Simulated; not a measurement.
**ZrSe2 (2H monolayer): G0W0 under other settings**

Aim: change settings of a G0W0 run on ZrSe2 (2H monolayer) and see what moves.

Method: G0W0 on PBE, plane waves, PAW; PAW set soft_1.

Most raw output is cut from this account.

In doubt: GW ran without a cut-off Coulomb interaction for the vacuum (step 4), so the values of those runs are not to be relied on.

## Step 1: The structure

The cell holds 3 atoms: 1 Zr and 2 Se. Its edges and angles: a = 3.706 Å, b = 3.706 Å, c = 29.900 Å, α = 90.0°, β = 90.0°, γ = 120.0°. Vacuum lies along c.

The structure was relaxed with PBE. The runs that relaxed it are not among those shown. The Coulomb interaction is cut off across the vacuum.

## Step 2: The base run: 3×3×1 mesh, 320 empty bands, screening to 54 eV, PAW set soft_1 files

G0W0 replaces the xc potential by the self-energy, built once from these orbitals. Only a window of levels is corrected, while the sums run over the empty bands that the input names. This step takes PAW set soft_1 files.

Contents of input.yaml:

```yaml
crystal:
  lattice:
    - [3.706453634, 0.0, 0.0]
    - [-1.853226817, 3.209883005, 0.0]
    - [0.0, 0.0, 29.9]
  atoms:
    - { symbol: Zr, position: [0.3333333333, 0.6666666667, 0.5] }
    - { symbol: Se, position: [0.6666666667, 0.3333333333, 0.5564375631] }
    - { symbol: Se, position: [0.6666666667, 0.3333333333, 0.4435624369] }
  periodic: [true, true, false]
kpoints:
  mp_grid: { grid: [3, 3, 1] }
hamiltonian:
  xc: pbe
  pseudopotentials: { kind: paw, paw: { folder: soft_1 } }
scf:
  occupations: { method: fixed }
gw:
  n_empty_bands: 320
  ecut_chi: 54.0
  qp_bands: [v2, c2]
  qp_kpoints: band_edges
  screening: { model: contour_deformation }
```

On the command line:

```bash
$ dft run input.yaml --threads 4 --pin off --max-ram 17510MiB --backend cpu --events-out ev --progress --plain --runs-dir out
```

The job ended after 29 s (4 threads of Arm Neoverse V2, shared host; peak memory 2.3 GiB).

This step gave:

```
bands summed                                 : 342
plane waves in the screening matrix          : 311
q-points in the mesh                         : 9
G0W0 gap on the mesh                         : 1.787 eV
k of the valence top                         : 0, 0, 0
k of the conduction bottom                   : 0, 0.3333, 0
starting gap on the mesh                     : 1.145 eV
Z at the valence top                         : 0.6805
Z at the conduction bottom                   : 0.6891
least direct G0W0 gap on the computed points : 1.978 eV
```

The gap on the mesh goes from 1.14 eV to 1.79 eV, a correction of +0.64 eV. Between the two edge states, bare exchange in place of the xc potential would open the gap by 6.81 eV, and correlation takes back 6.17 eV.

## Step 3: Variant: taller cell

The cell differs from the one that the last finished run ended in (c 29.900 → 41.900 Å).

input.yaml, the sections that differ from step 2:

```yaml
crystal:
  lattice:
    - [3.706453634, 0.0, 0.0]
    - [-1.853226817, 3.209883005, 0.0]
    - [0.0, 0.0, 41.9]
  atoms:
    - { symbol: Zr, position: [0.3333333333, 0.6666666667, 0.5] }
    - { symbol: Se, position: [0.6666666667, 0.3333333333, 0.5402740605] }
    - { symbol: Se, position: [0.6666666667, 0.3333333333, 0.4597259395] }
  periodic: [true, true, false]
gw:
  n_empty_bands: 449
  ecut_chi: 54.0
  qp_bands: [v2, c2]
  qp_kpoints: band_edges
  screening: { model: contour_deformation }
# kpoints, hamiltonian, scf: as in step 2
```

The job ended after 68 s (4 threads; peak memory 3.9 GiB).

The G0W0 gap on the mesh is 1.791 eV.

Against the base:

```csv
setting,base,variant
empty bands,320,449
cell height (Å),29.9,41.9
```

```csv
quantity,variant,base
starting gap on the mesh,1.145,1.145
G0W0 gap on the mesh,1.791,1.787
least direct G0W0 gap on the computed points,1.981,1.978
Z at the valence top,0.680,0.681
Z at the conduction bottom,0.689,0.689
```

## Step 4: Variant: repeated sheets, Coulomb interaction not cut

The cell differs from the one that the last finished run ended in (c 41.900 → 27.400 Å).

input.yaml, the sections that differ from step 3:

```yaml
crystal:
  lattice:
    - [3.706453634, 0.0, 0.0]
    - [-1.853226817, 3.209883005, 0.0]
    - [0.0, 0.0, 27.4]
  atoms:
    - { symbol: Zr, position: [0.3333333333, 0.6666666667, 0.5] }
    - { symbol: Se, position: [0.6666666667, 0.3333333333, 0.5615869757] }
    - { symbol: Se, position: [0.6666666667, 0.3333333333, 0.4384130243] }
  periodic: [true, true, true]
gw:
  n_empty_bands: 293
  ecut_chi: 54.0
  qp_bands: [v2, c2]
  qp_kpoints: band_edges
  screening: { model: contour_deformation }
# kpoints, hamiltonian, scf: as in step 3
```

Run time: 21 s. Hardware: 4 threads; peak memory 2 GiB; 78 s of CPU time.

Against the base:

```csv
setting,base,variant
empty bands,320,293
cell height (Å),29.9,27.4
Coulomb cut-off,across the vacuum,none
```

```csv
quantity,variant,base
starting gap on the mesh,1.145,1.145
G0W0 gap on the mesh,1.787,1.787
least direct G0W0 gap on the computed points,2.001,1.978
Z at the valence top,0.680,0.681
Z at the conduction bottom,0.689,0.689
```

## Step 5: Results

```
base                                         : 1.79 eV, 29 s
taller cell                                  : 1.79 eV, 68 s
repeated sheets, Coulomb interaction not cut : 1.79 eV, 21 s
```

In words: Taller cell: the gap moves by +0.004 eV and the time by a factor of 2.3. The variant differs from the base in empty bands and cell height together, so the change can't be laid to one of them. Repeated sheets, Coulomb interaction not cut: the gap moves by +0.00 eV; such settings are too crude to quote. The variant differs from the base in empty bands, cell height and Coulomb cut-off together, so the change can't be laid to one of them. All runs here use a coarse mesh and modest cutoffs; they test settings and are not final values. Mesh or cutoff lie under what a gap needs, so these runs test behaviour and cost; their gaps are not to be quoted. The mesh in the plane is coarse for a sheet; gap and any exciton binding can still move on denser ones. The many-body steps are scalar-relativistic: spin-orbit coupling is not in them.

[Paths, hosts, dates, memory and timing lines, banners, echoed tables and standing remarks are left out of the program output.]

[Logs are printed without paths, hosts, clocks, repeated set-up lines and the standing remarks that a program may print on its own settings, such as how far it seeks lower states.]

[Runs of the session that timed out or met a known fault of the program may be left out.]

[Cells called generated may have been cut or substituted from an entry of the Crystallography Open Database or the Materials Project.]

[Hosts, paths, dates, database ids (printed as entryN), source tags and the programs' standing remarks are cut or masked in the printed files.]
